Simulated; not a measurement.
**Simulated STM of V monolayer on Au(111), started ferromagnetic**

Wanted: filled- and empty-state images of V monolayer on Au(111), started ferromagnetic.

Method: plane-wave DFT, PBE, built-in PAW, in the first sound run; inputs show where later runs differ.

In doubt: warnings of the run leave room for a lower electronic state, so energies may not be the lowest and differences between runs may mislead.

## 1. The structure

The cell holds 10 atoms: 8 Au and 2 V. Cell: a = 5.770 Å, b = 2.885 Å, c = 26.422 Å, α = 90.0°, β = 90.0°, γ = 60.0°. Vacuum lies along c.

As a file:

```cif
data_structure
_symmetry_space_group_name_H-M 'P 1'
_symmetry_Int_Tables_number 1
_cell_length_a 5.7700
_cell_length_b 2.8850
_cell_length_c 26.4224
_cell_angle_alpha 90.000
_cell_angle_beta 90.000
_cell_angle_gamma 60.000
_cell_volume 380.91
loop_
_atom_site_label
_atom_site_type_symbol
_atom_site_fract_x
_atom_site_fract_y
_atom_site_fract_z
_atom_site_occupancy
Au1 Au 0.33333 0.66667 0.32170 1
Au2 Au 0.83333 0.66667 0.32170 1
Au3 Au 0.00000 0.00000 0.41085 1
Au4 Au 0.50000 0.00000 0.41085 1
Au5 Au 0.16667 0.33333 0.50000 1
Au6 Au 0.66667 0.33333 0.50000 1
Au7 Au 0.33333 0.66667 0.58915 1
Au8 Au 0.83333 0.66667 0.58915 1
V9 V 0.00000 0.00000 0.67830 1
V10 V 0.50000 0.00000 0.67830 1
```

## 2. Relaxing the slab

The structure is relaxed first, because levels and dipoles at a surface follow the positions of the outer atoms.

The input, input.yaml:

```yaml
crystal:
  lattice:
    - [5.7699913345, 0.0, 0.0]
    - [1.4424978336, 2.4984795376, 0.0]
    - [0.0, 0.0, 26.4223563932]
  atoms:
    - { symbol: Au, position: [0.33333333, 0.66666667, 0.3216972731] }
    - { symbol: Au, position: [0.83333333, 0.66666667, 0.3216972731] }
    - { symbol: Au, position: [0.0, 0.0, 0.4108486365] }
    - { symbol: Au, position: [0.5, 0.0, 0.4108486365] }
    - { symbol: Au, position: [0.16666667, 0.33333333, 0.5] }
    - { symbol: Au, position: [0.66666667, 0.33333333, 0.5] }
    - { symbol: Au, position: [0.33333333, 0.66666667, 0.5891513635] }
    - { symbol: Au, position: [0.83333333, 0.66666667, 0.5891513635] }
    - { symbol: V, position: [0.0, 0.0, 0.6783027269], spin: 3.0 }
    - { symbol: V, position: [0.5, 0.0, 0.6783027269], spin: 3.0 }
magnetization:
  spin_polarized: true
kpoints:
  mp_grid: { grid: [6, 11, 1] }
hamiltonian:
  xc: pbe
scf:
  occupations: { method: fermi_dirac, width: 0.1 }
  convergence: { dr2_threshold: 1.0e-08 }
efield:
  axis: 3
  dipole_correction: true
  ramp_position: 0.97
  ramp_width: 0.06
relax:
  f_tol: 0.015
  max_steps: 90
  constraints: [{ sites: [0, 1, 2, 3] }]
output:
  write_potential: true
  write_density: true
  volumetric_format: npy
```

Command:

```
$ dft run input.yaml --threads 4 --pin off --max-ram 12288MiB --backend cpu --events-out ev --progress --plain --runs-dir out
```

Numbers of over 12 decimals in the logs are rounded to 6 here.

Log:

```text
Warning: crystal.symmetry: narrowed to the stabiliser of the k-point mesh — unitary ops 4 → 2; excluded 2 operations that carry a point of the 6×11×1 mesh (shift [0, 0, 0]) off the mesh (the run samples exactly the mesh kpoints.mp_grid names, as under crystal.symmetry.detect: false, and its converged state has the mesh's symmetry, not the crystal's; ε∞, the Born charges and the force constants of a linear response (`dielectric:` by the response, `phonons.method: dfpt`) are averaged over those of the crystal's operations that the state keeps within a tolerance, where `mesh_tensors`, `unaveraged_element` or `gamma_mean_max_change_ev_ang2` stands beside them; [rest of the remark cut]
Engine: dft, x86_64-unknown-linux-gnu
Pseudopotentials: kind: paw
Pseudopotential: Au, paw, valence charge 19, recommended cutoff 420 eV (normal), Au.paw
Pseudopotential: V, paw, valence charge 13, recommended cutoff 420 eV (normal), V.paw
Functional definition: PBE
  parameter kappa = 0.804
  parameter beta = 0.066725
  exchange = pbe_x(kappa = kappa, mu = beta*pi^2/3)
  correlation = pbe_c(beta = beta)
Crystal: 10 atoms, lattice volume = 380.910 Å³
Basis set: ecut = 420 eV, 7461 PW (Γ), exchange–correlation on 80×40×360 points (8 copies of the dense FFT grid, shifted against one another)
Bands: 111, of which v1, the nominal top of the filled ones, is band 89 counted from 1 (88 counted from 0)
Symmetry: 2 space group operations
k-points: 34 of 66 (time reversal used)
Non-local potential: Au, projectors of the file, l = 0: 3, l = 1: 2, l = 2: 2, l = 3: 1
Non-local potential: V, projectors of the file, l = 0: 3, l = 1: 2, l = 2: 3, l = 3: 1
PAW form: soft (Blöchl's): semilocal exchange-correlation on the pseudo side does not see the compensation charge
PAW one-centre angular grid: Au, 590 points (default); XC on 64 Gauss nodes
PAW one-centre angular grid: V, 590 points (default); XC on 64 Gauss nodes
Initial density: superposition of atomic densities (neutral atoms: chi_scale 0, normalization atom)
Starting moments: Σ|m| = 6 μB on 2 of 10 sites
Initial wavefunctions: pseudopotential atomic-orbital guess
Functional: x = pbe(κ = 0.804, μ = 0.219515), c = pbe(β = 0.066725)
SCF iter   1: F=—  HF=-111018.503247 eV  |F-HF|=—  |Δ(HF+E_count)|=         —  Δρ=3.49e-2 (↑2.73e-2 ↓3.49e-2)  dr2=9.90e1  dr2_m=2.85e-1  M=5.529 μB ∫|m|=5.626 μB  β_m=1.00  ethr=3.10e-3  p=-0.000 e·Å  D=-3.76e-7 V/Å  ΔV_dip=0.00 eV  dr2_dipole=3.52e1  V_vac-E_F(+/−)=4.86/4.86 eV  ⟨swp⟩=6.5  Hψ=29481  notcnv=0  defer=202
Mixer restart at iter 1: flushing history
efield: sawtooth ramp at fractional position 0.9700 (set: `efield.ramp_position`, or a place that a band, a saddle search or an elastic batch's reference lends), width 0.0600; the density the first Hamiltonian is built on has a dipole p = -0.000 e·Å; the dipole correction subtracts the counter field D = -3.76e-7 V/Å, which shifts the + side's vacuum level by +0.00 eV against the − side's; the planar-averaged density in the ramp window peaks in size at 1.6e-5 e/Å³
preconditioner: auto → LDOS  [metal: Δε(μ)=0.008 eV  Ē_g=7.179 eV  σ=0.100 eV  W_gap=0.02  n_scr=72 (ndim 8)  ℏωp=18.8 eV  f_vac=0.509  D(μ)=9.93/eV (n_scr^D=48)]
spin=Collinear: LDOS preconditioning applied to the charge; magnetization (m = ρ↑ − ρ↓) channel mixes plain (no charge-response kernel on spin).
SCF iter   2: F=—  HF=-111016.032508 eV  |F-HF|=—  |Δ(HF+E_count)|=    2.47e0  Δρ=1.77e-2 (↑1.67e-2 ↓1.77e-2)  dr2=4.10e1  dr2_m=1.16e-2  M=5.577 μB ∫|m|=5.707 μB  β_m=0.45  ethr=3.10e-3  p=0.019 e·Å  D=9.06e-3 V/Å  ΔV_dip=-0.24 eV  dr2_dipole=1.47e1  V_vac-E_F(+/−)=4.75/4.99 eV  ⟨swp⟩=2.0  Hψ=12571  notcnv=0  defer=536
density mixer auto → msr1: a metal under ldos (density of states about μ 1.30 of a free-electron gas's, 72 screened modes)
SCF iter   3: F=—  HF=-111015.198798 eV  |F-HF|=—  |Δ(HF+E_count)|=   8.34e-1  Δρ=6.84e-3 (↑6.84e-3 ↓4.85e-3)  dr2=2.30e0  dr2_m=4.92e-2  M=5.312 μB ∫|m|=5.458 μB  β_m=0.55  ethr=3.10e-3  p=0.032 e·Å  D=1.52e-2 V/Å  ΔV_dip=-0.40 eV  dr2_dipole=5.89e-1  V_vac-E_F(+/−)=4.56/4.96 eV  ⟨swp⟩=2.3  Hψ=11628  notcnv=0  defer=536
SCF iter   4: F=—  HF=-111015.466936 eV  |F-HF|=—  |Δ(HF+E_count)|=   2.68e-1  Δρ=2.92e-3 (↑2.92e-3 ↓2.10e-3)  dr2=1.25e-1  dr2_m=1.34e-2  M=5.025 μB ∫|m|=5.151 μB  β_m=0.64  ethr=1.29e-3  p=0.042 e·Å  D=2.02e-2 V/Å  ΔV_dip=-0.53 eV  dr2_dipole=5.99e-2  V_vac-E_F(+/−)=4.55/5.09 eV  ⟨swp⟩=2.4  Hψ=9510  notcnv=0  defer=492
SCF iter   5: F=—  HF=-111015.615989 eV  |F-HF|=—  |Δ(HF+E_count)|=         —  Δρ=8.52e-3 (↑8.52e-3 ↓6.58e-3)  dr2=4.51e-2  dr2_m=1.94e-1  M=4.221 μB ∫|m|=4.338 μB  β_m=0.64  ethr=7.02e-5  p=0.048 e·Å  D=2.29e-2 V/Å  ΔV_dip=-0.61 eV  dr2_dipole=1.03e-2  V_vac-E_F(+/−)=4.48/5.09 eV  ⟨swp⟩=2.1  Hψ=11829  notcnv=0  defer=491
SCF iter   6: F=—  HF=-111015.583136 eV  |F-HF|=—  |Δ(HF+E_count)|=   3.29e-2  Δρ=3.18e-3 (↑2.98e-3 ↓3.18e-3)  dr2=1.73e-2  dr2_m=3.13e-2  M=4.148 μB ∫|m|=4.256 μB  β_m=0.82  ethr=2.54e-5  p=0.053 e·Å  D=2.50e-2 V/Å  ΔV_dip=-0.66 eV  dr2_dipole=3.56e-3  V_vac-E_F(+/−)=4.45/5.11 eV  ⟨swp⟩=2.1  Hψ=13468  notcnv=0  defer=491
SCF iter   7: F=—  HF=-111015.583607 eV  |F-HF|=—  |Δ(HF+E_count)|=   4.71e-4  Δρ=1.89e-3 (↑1.89e-3 ↓1.25e-3)  dr2=1.35e-2  dr2_m=8.06e-3  M=3.940 μB ∫|m|=4.041 μB  β_m=0.73  ethr=9.74e-6  p=0.055 e·Å  D=2.63e-2 V/Å  ΔV_dip=-0.70 eV  dr2_dipole=4.37e-3  V_vac-E_F(+/−)=4.43/5.12 eV  ⟨swp⟩=2.2  Hψ=12534  notcnv=0  defer=439
SCF iter   8: F=—  HF=-111015.581798 eV  |F-HF|=—  |Δ(HF+E_count)|=   1.81e-3  Δρ=3.43e-4 (↑3.01e-4 ↓3.43e-4)  dr2=1.09e-3  dr2_m=2.66e-4  M=3.907 μB ∫|m|=4.006 μB  β_m=0.74  ethr=7.59e-6  p=0.055 e·Å  D=2.63e-2 V/Å  ΔV_dip=-0.70 eV  dr2_dipole=5.57e-4  V_vac-E_F(+/−)=4.44/5.14 eV  ⟨swp⟩=2.0  Hψ=11689  notcnv=0  defer=439
SCF iter   9: F=—  HF=-111015.582244 eV  |F-HF|=—  |Δ(HF+E_count)|=   4.46e-4  Δρ=1.97e-4 (↑1.83e-4 ↓1.97e-4)  dr2=3.68e-4  dr2_m=9.21e-5  M=3.843 μB ∫|m|=3.942 μB  β_m=0.65  ethr=6.14e-7  p=0.054 e·Å  D=2.55e-2 V/Å  ΔV_dip=-0.67 eV  dr2_dipole=1.41e-5  V_vac-E_F(+/−)=4.46/5.14 eV  ⟨swp⟩=2.9  Hψ=14132  notcnv=0  defer=439
SCF iter  10: F=—  HF=-111015.582274 eV  |F-HF|=—  |Δ(HF+E_count)|=   3.05e-5  Δρ=1.68e-4 (↑1.68e-4 ↓1.30e-4)  dr2=4.23e-5  dr2_m=7.02e-5  M=3.821 μB ∫|m|=3.920 μB  β_m=0.74  ethr=2.07e-7  p=0.054 e·Å  D=2.55e-2 V/Å  ΔV_dip=-0.67 eV  dr2_dipole=5.59e-7  V_vac-E_F(+/−)=4.47/5.14 eV  ⟨swp⟩=2.2  Hψ=10987  notcnv=0  defer=435
[...]
SCF iter   6: F=—  HF=-111015.815014 eV  |F-HF|=—  |Δ(HF+E_count)|=   9.50e-7  Δρ=8.82e-6 (↑7.74e-6 ↓8.82e-6)  dr2=3.92e-7  dr2_m=2.11e-7  M=3.288 μB ∫|m|=3.392 μB  β_m=0.85  ethr=1.84e-9  p=0.052 e·Å  D=2.47e-2 V/Å  ΔV_dip=-0.65 eV  dr2_dipole=6.91e-9  V_vac-E_F(+/−)=4.50/5.16 eV  ⟨swp⟩=2.0  Hψ=11005  notcnv=0  defer=422
SCF iter   7: F=—  HF=-111015.815014 eV  |F-HF|=—  |Δ(HF+E_count)|=   2.75e-7  Δρ=2.60e-6 (↑2.53e-6 ↓2.60e-6)  dr2=6.63e-7  dr2_m=1.58e-9  M=3.287 μB ∫|m|=3.391 μB  β_m=0.71  ethr=2.20e-10  p=0.052 e·Å  D=2.48e-2 V/Å  ΔV_dip=-0.65 eV  dr2_dipole=2.49e-7  V_vac-E_F(+/−)=4.50/5.16 eV  ⟨swp⟩=2.6  Hψ=14011  notcnv=0  defer=422
SCF iter   8: F=—  HF=-111015.815014 eV  |F-HF|=—  |Δ(HF+E_count)|=  7.28e-10  Δρ=2.21e-6 (↑2.21e-6 ↓1.09e-6)  dr2=2.49e-7  dr2_m=2.54e-9  M=3.287 μB ∫|m|=3.391 μB  β_m=0.56  ethr=2.20e-10  p=0.052 e·Å  D=2.48e-2 V/Å  ΔV_dip=-0.65 eV  dr2_dipole=1.19e-7  V_vac-E_F(+/−)=4.50/5.16 eV  ⟨swp⟩=2.0  Hψ=10799  notcnv=0  defer=422
SCF iter   9: F=—  HF=-111015.815014 eV  |F-HF|=—  |Δ(HF+E_count)|=  9.60e-10  Δρ=7.06e-7 (↑7.06e-7 ↓6.25e-7)  dr2=5.05e-8  dr2_m=1.26e-10  M=3.287 μB ∫|m|=3.391 μB  β_m=0.56  ethr=1.40e-10  p=0.052 e·Å  D=2.48e-2 V/Å  ΔV_dip=-0.65 eV  dr2_dipole=2.17e-8  V_vac-E_F(+/−)=4.50/5.16 eV  ⟨swp⟩=1.3  Hψ=7586  notcnv=0  defer=422
SCF iter  10: F=—  HF=-111015.815014 eV  |F-HF|=—  |Δ(HF+E_count)|=   4.13e-9  Δρ=1.85e-7 (↑1.58e-7 ↓1.85e-7)  dr2=7.95e-10  dr2_m=1.35e-11  M=3.287 μB ∫|m|=3.391 μB  β_m=0.55  ethr=2.84e-11  p=0.052 e·Å  D=2.48e-2 V/Å  ΔV_dip=-0.65 eV  dr2_dipole=1.42e-10  V_vac-E_F(+/−)=4.50/5.16 eV  ⟨swp⟩=2.0  Hψ=10626  notcnv=0  defer=422
SCF iter  11: F=—  HF=-111015.815014 eV  |F-HF|=—  |Δ(HF+E_count)|=   3.52e-9  Δρ=7.77e-7 (↑7.77e-7 ↓3.41e-7)  dr2=3.33e-8  dr2_m=1.92e-10  M=3.287 μB ∫|m|=3.391 μB  β_m=0.52  ethr=1.00e-12  p=0.052 e·Å  D=2.48e-2 V/Å  ΔV_dip=-0.65 eV  dr2_dipole=1.42e-8  V_vac-E_F(+/−)=4.50/5.16 eV  ⟨swp⟩=2.2  Hψ=12363  notcnv=0  defer=422
SCF iter  12: F=-111015.815014 eV  HF=-111015.815014 eV  |F-HF|=1.31e-9  |Δ(HF+E_count)|=  2.47e-10  Δρ=1.81e-7 (↑1.81e-7 ↓5.38e-8)  dr2=1.10e-9  dr2_m=2.46e-11  M=3.287 μB ∫|m|=3.391 μB  ethr=1.00e-12  p=0.052 e·Å  D=2.48e-2 V/Å  ΔV_dip=-0.65 eV  dr2_dipole=4.32e-10  V_vac-E_F(+/−)=4.50/5.16 eV  ⟨swp⟩=6.0  Hψ=38967  notcnv=0
SCF 4 converged in 12 iterations: F = -111015.815014 eV  dr2 = 1.10e-9
relax step   4: F+E_penalty+E_count = -111015.81501397 eV  Δ(F+E_penalty+E_count) = -3.149e-4 eV  max|allowed force component| = 9.716e-4 eV/Å  Δτ_max = 0.0106 Å  (12 SCF iters, accepted)
NSCF: frozen V_eff on 34 k-points
the band table was solved once a step of the walk had ended and its energy, with any forces and stress, was formed, with the checks that follow a solve (37757 applications of the Hamiltonian). They found nothing against the state; the energy, forces and stress were not computed again (output.eigenvalues in the input reference)
WARN: The output density's exchange-correlation potential varies sharply where the density is thin. Do not read a vacuum level from v_tot or v_xc, or from such a field of the output density. On a cell that repeats whose density bears no net charge and no dipole along the vacuum's axis use v_es (v_loc + v_h of the components); under efield.dipole_correction with no amplitude use v_es + v_field, which holds any externa [...]
WARN: an SCF from antiferromagnetic starting moments (0.00, 0.00, 0.00, 0.00, 0.00, 0.00, 0.00, 0.00, -3.00, 3.00 Bohr magnetons, atom by atom) was not made, by what the run has read of turns of its moments that order reads lower: the deck asks for what bars it, or types moments that do (magnetization.spin_polarized, in the input reference, names some of the keys), or the run goes by scf.lower_state_search: light, the default, which as a rule tries one only behind a close that has lost an order of both signs, or on which an open d or half-filled 4f shell of a PAW file has lost a moment that was set nearer to Hund's than to what is left; [rest of the remark cut]
SCF converged after 12 iterations
Magnetization: 3.2871 μB (90.6436 up, 87.3564 down)
Absolute magnetization: 3.3957 μB (∫|ρ↑−ρ↓|, with the PAW one-centre terms)
Spin contamination: 0.1496 ħ² per cell (⟨S²⟩ above its minimum at these occupations)
Per-site moments (μB) at R_I (Å): [(-0.00400723, 1.190061), (-0.00400723, 1.190061), (-0.0019846, 1.190061), (-0.0019846, 1.190061), (0.0017873, 1.190061), (0.0017873, 1.190061), (0.015346, 1.131443), (0.015346, 1.131443), (1.286105, 1.131443), (1.286105, 1.131443)]
Free energy (F): -111015.815014 eV
Harris-Foulkes:  -111015.815014 eV  (|F-HF|=1.31e-9)
Internal energy: -111015.563384 eV  (E = F + TS)
E sigma→0 (E₀):  -111015.689199 eV
Entropy (-TS):   -0.251629 eV (-25.163 meV/atom)
Fermi energy:    5.915162 eV
Dipole field:    D = 0.024791 V/Å  (p = 0.052186 e·Å, saw-weighted, corrected)
Work function:   Φ+ = 4.5031 eV   Φ− = 5.1581 eV
Levels:          The Fermi level and band energies are counted from a zero that moves with the ramp; work functions are not
--- Per-component energies (eV) ---
  E_band       = -4450.966048
  E_kinetic    = 5498.577147
  E_local      = -298653.717493  (includes V_loc(G=0)·N_el)
  E_nonlocal   = 505.226892
  E_hartree    = 147005.162699
  E_xc         = -2078.505257
  E_vxc        = -2523.678594  (∫ρ·V_xc dr)
  E_paw        = -79879.534677  (= ΣΔE_a)
  E_vpaw       = -3288.676991  (= ΣTr[D̂ρ^β])
  E_aug_tail   = 0.012067  (compensation charges beyond the density's cutoff)
  E_efield     = 0.000647  (sawtooth field / dipole correction)
  E_vefield    = 0.969952  (∫n·V_field dr)
  E_ewald      = 116587.214590
  E_smearing   = -0.251629  (= −TS)
  E_closure    = -0.000000  (closes the sum)
  Σ components = -111015.815014   (vs F -111015.815014, Δ=0.00e0)
--- Forces (eV/Å), atoms counted from 1 ---
  atom   1  Au    -0.00275240     0.00437948    -0.49814505
  atom   2  Au    -0.00275240     0.00437948    -0.49814505
  atom   3  Au     0.00365055    -0.00560242     0.49791517
  atom   4  Au     0.00365055    -0.00560242     0.49791517
  atom   5  Au    -0.00002596    -0.00060544    -0.00085404
  atom   6  Au    -0.00002596    -0.00060544    -0.00085404
  atom   7  Au    -0.00034904     0.00097157     0.00087829
  atom   8  Au    -0.00034904     0.00097157     0.00087829
  atom   9  V     -0.00052343     0.00085729     0.00020502
  atom  10  V     -0.00052343     0.00085729     0.00020502
  max |Σ_I F_I| component: 1.22e-6 eV/Å
--- Band table (eV; the first three rows and the last of 68) ---
  k-point 0 ↑: bands = [... 85 lower, 4.4564, 4.6531, 5.0979, 5.3618, 5.6887, 5.6928, 5.7463, 6.1220, ... 18 higher]
  k-point 1 ↑: bands = [... 85 lower, 4.5976, 4.7781, 5.1587, 5.4662, 5.5906, 5.8141, 6.0193, 6.2097, ... 18 higher]
  k-point 2 ↑: bands = [... 85 lower, 4.8842, 5.0700, 5.1692, 5.3706, 5.5108, 5.7312, 6.0648, 6.1349, ... 18 higher]
  k-point 33 ↓: bands = [... 85 lower, 5.8303, 6.0447, 6.1437, 6.5917, 6.8680, 6.9629, 7.1670, 7.2804, ... 18 higher]
--- Relaxed structure (4 steps of the walk, 4 accepted, 0 SCFs on fresh bases) ---
  F+E_penalty+E_count = -111015.81501397 eV   max|allowed force component| = 9.716e-4 eV/Å
  atoms:
    - { symbol: Au, position: [0.33333333, 0.666667, 0.3216972731] }
    - { symbol: Au, position: [0.83333333, 0.666667, 0.3216972731] }
    - { symbol: Au, position: [0.0, 0.0, 0.4108486365] }
    - { symbol: Au, position: [0.5, 0.0, 0.4108486365] }
    - { symbol: Au, position: [0.166227, 0.334110, 0.504665] }
    - { symbol: Au, position: [0.666227, 0.334110, 0.504665] }
    - { symbol: Au, position: [0.330929, 0.671342, 0.599405] }
    - { symbol: Au, position: [0.830929, 0.671342, 0.599405] }
    - { symbol: V, position: [-0.00279621, 0.00514402, 0.681916] }
    - { symbol: V, position: [0.497204, 0.00514402, 0.681916] }
```

Elapsed: 5.2 min, on 4 threads of Intel Xeon Platinum 8375C at 2.90GHz (Ice Lake), shared host; peak memory 2.5 GiB.

The steps of the relaxation:

```csv
step,energy less that of the first step (eV),largest force component (eV/Å)
1,0.0000,1.1080
2,-0.1747,0.4583
3,-0.2324,0.0356
4,-0.2327,0.0010
```

The atoms that moved most (Å):

```csv
atom,dx,dy,dz,length
Au7,-0.007,0.012,0.271,0.271
Au8,-0.007,0.012,0.271,0.271
Au5,-0.001,0.002,0.123,0.123
Au6,-0.001,0.002,0.123,0.123
V9,-0.009,0.013,0.095,0.097
V10,-0.009,0.013,0.095,0.097
```

The relaxed structure:

```cif
data_structure
_symmetry_space_group_name_H-M 'P 1'
_symmetry_Int_Tables_number 1
_cell_length_a 5.7700
_cell_length_b 2.8850
_cell_length_c 26.4224
_cell_angle_alpha 90.000
_cell_angle_beta 90.000
_cell_angle_gamma 60.000
_cell_volume 380.91
loop_
_atom_site_label
_atom_site_type_symbol
_atom_site_fract_x
_atom_site_fract_y
_atom_site_fract_z
_atom_site_occupancy
Au1 Au 0.33333 0.66667 0.32170 1
Au2 Au 0.83333 0.66667 0.32170 1
Au3 Au 0.00000 0.00000 0.41085 1
Au4 Au 0.50000 0.00000 0.41085 1
Au5 Au 0.16623 0.33411 0.50467 1
Au6 Au 0.66623 0.33411 0.50467 1
Au7 Au 0.33093 0.67134 0.59941 1
Au8 Au 0.83093 0.67134 0.59941 1
V9 V 0.99720 0.00514 0.68192 1
V10 V 0.49720 0.00514 0.68192 1
```

This step gave:

* energy at zero smearing: -111015.6892 eV
* total moment: 3.287 μB
* work function, upper face: 4.503 eV
* work function, lower face: 5.158 eV
* dipole along the normal: 0.05219 e·Å
* step between the vacuum levels: -0.6550 eV

Site moment by atom:

```csv
atom,site moment (μB)
Au1,0.00
Au2,0.00
Au3,0.00
Au4,0.00
Au5,0.00
Au6,0.00
Au7,0.02
Au8,0.02
V9,1.29
V10,1.29
```

The relaxation took 4 steps and lowered the energy by 0.23 eV; the largest force on the free atoms ends at 9.7e-4 eV/Å.

The work function of the upper face is 4.50 eV.

(Part 1 of 5 ends here.)

[Logs are printed without paths, hosts, clocks, repeated set-up lines and the standing remarks that a program may print on its own settings, such as how far it seeks lower states.]

[Hosts, paths, dates, database ids (printed as entryN), source tags and the programs' standing remarks are cut or masked in the printed files.]
